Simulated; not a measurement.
Computed results, one entry a study.

## λ, α²F and ρ(T) of TiCr2 in the C11b ordering

Symmetry: I4/mmm, No. 139, tetragonal system. Conventional cell: a = 2.891 Å, b = 2.891 Å, c = 9.052 Å, α = 90.00°, β = 90.00°, γ = 90.00°. Nearest to Ti lie 10 Cr at 2.62 to 2.89 Å and 4 Ti at 2.89 Å. Nearest to Cr lie 8 Cr at 2.40 to 2.89 Å and 5 Ti at 2.62 to 2.89 Å. Farther neighbours are not listed.

```
Ti Cr
1.0
     2.89098    0.00000    0.00000
     0.00000    2.89098    0.00000
     1.44549    1.44549    4.52578
Ti Cr
1 2
Cartesian
  0.0000 0.0000 0.0000
  2.8910 2.8910 2.8923
  1.4455 1.4455 1.6334
```

```
method                                          : DFT PBEsol, scalar-relativistic, plane waves, PAW
program                                         : unnamed code
settings of one run                             : cutoff 420 eV, 9×9×9 k-mesh, Methfessel-Paxton occupations, smearing width 0.2 eV, 12×12×12 scattering mesh, 3×3×3 q-mesh
cost                                            : 7 runs, 9.3 min in all on 4 threads of Intel Xeon Platinum 8488C (Sapphire Rapids), shared host (the runs of this entry)
notes                                           : The structure was built from a prototype and need not be the compound’s stable phase. In doubt: the program doubts the meshes or the phonons of the coupling sums (in some of the runs), which bears on λ, Tc and transport values. The program’s warnings: phonon interpolation lacks quadrupole term and vibrations at or below zero. The resistivity is not converged: the component that moves most changes by 40 % between the two finest meshes at 300 K. The structure is a hand-built model. In the run quoted no mode is imaginary at the wavevectors of the 3×3×3 mesh; [rest of the remark cut]
run                                             : PBEsol, q 3×3×3, k 9×9×9, scattering 12×12×12
coupling constant λ                             : 0.511
log mean phonon energy ħω_log                   : 21.4 meV
states at the Fermi level                       : 1.40 states/eV/spin/cell
Drude plasma energy                             : 5.83, 5.83, 4.00 eV (xx, yy, zz)
Hall coefficient at 300 K                       : 18, 18, 9.6 (field along x, y, z) × 10⁻¹¹ m³/C
change between its two finest scattering meshes : λ 16 %, resistivity at 300 K 40 %
time of that run                                : 8.3 min
```

On the last rung that gave a resistivity at the base settings (q 3×3×3, k 9×9×9, scattering 12×12×12), TiCr2 in the C11b ordering has λ = 0.51 and a phonon-limited resistivity of 20.0 μΩ cm at 300 K. Twice the integral of α²F/ω over this curve gives λ = 0.51, half of it from below 27.6 meV.

[Logs are printed without paths, hosts, clocks, repeated set-up lines and the standing remarks that a program may print on its own settings, such as how far it seeks lower states.]

[Hosts, paths, dates, database ids (printed as entryN), source tags and the programs' standing remarks are cut or masked in the printed files.]
